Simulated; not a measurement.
Records of electronic-structure calculations.

```cif
data_y2al3tl3
_symmetry_space_group_name_H-M 'Pmm2'
_symmetry_Int_Tables_number 25
_cell_length_a 4.4600
_cell_length_b 6.3074
_cell_length_c 6.3074
_cell_angle_alpha 90.000
_cell_angle_beta 90.000
_cell_angle_gamma 90.000
_cell_volume 177.43
loop_
_atom_site_label
_atom_site_type_symbol
_atom_site_symmetry_multiplicity
_atom_site_Wyckoff_symbol
_atom_site_fract_x
_atom_site_fract_y
_atom_site_fract_z
_atom_site_occupancy
Y1 Y 1 a 0.00000 0.00000 0.99126 1
Y2 Y 1 b 0.00000 0.50000 0.50611 1
Tl1 Tl 2 h 0.50000 0.25708 0.23915 1
Al1 Al 2 h 0.50000 0.73003 0.76419 1
Tl2 Tl 1 a 0.00000 0.00000 0.51240 1
Al2 Al 1 b 0.00000 0.50000 0.98355 1
_calc_subject 'Effective band structure of Y2Al3Tl3 (Tl on 50 % of the Al sites, one arrangement)'
_calc_method 'DFT, LDA, plane-wave PAW, default files, scalar-relativistic'
_calc_program 'unnamed code'
_calc_settings_of_one_run 'cutoff 420 eV, 6×6×6 k-mesh, Fermi-Dirac occupations, smearing width 0.05 eV, photon energies (21.2, 40.8, 400, 1486.7, 5414.7) eV, gaussian fwhm 0.45 eV, lorentzian fwhm at zero 0.2 eV, lorentzian slope 0.03 eV per eV, sample temperature 20 K, light unpolarised, analyser angle 54.7 deg from the beam (unpolarised) or the polarisation (linear), emission gaussian fwhm 0.5 eV, DOS method Gaussian, spectral half width 0.1 eV, supercell matrix ([1, -1, -1], [-1, 1, -1], [1, 1, 1]), primitive lattice ([4.460015, 0.0, 0.0], [0.0, 4.460015, 0.0], [0.0, 0.0, 4.460015]) Å, paw'
_calc_cost '3 runs, 3.5 min in all on 4 threads of Arm Neoverse V2, shared host (the runs of this entry)'
_calc_notes 'The structure was built from a prototype and need not be the compound’s stable phase. The program’s warnings: gradients without spin orbit. Spin–orbit coupling is left out, which matters for the heavy atoms here.'
_calc_least_gap_of_the_main_run_on_its_meshes_and_path 'under 0.05 eV or none'
_calc_weight_of_the_stored_levels_near_the_edges_6_ev_each_way_at_most_held_by_levels_of_under_half_a_state '19 %, in 7.7 levels a point'
_calc_strongest_listed_peak_within_13_ev_of_the_zero_at_1486p7_ev '11.6 eV binding, mostly Tl 5d'
_calc_strongest_listed_peak_within_13_ev_of_the_zero_at_21p2_ev '1.2 eV binding, mostly Y 4d'
_calc_y_4d_centre_of_the_filled_part '-2.67 eV (2.5 states an atom)'
```

[Logs are printed without paths, hosts, clocks, repeated set-up lines and the standing remarks that a program may print on its own settings, such as how far it seeks lower states.]

[Hosts, paths, dates, database ids (printed as entryN), source tags and the programs' standing remarks are cut or masked in the printed files.]

[Maps of the electrostatic potential energy from the program leave out the sawtooth potential of an applied field or a dipole correction, so their vacuum need not be flat; work functions include it.]
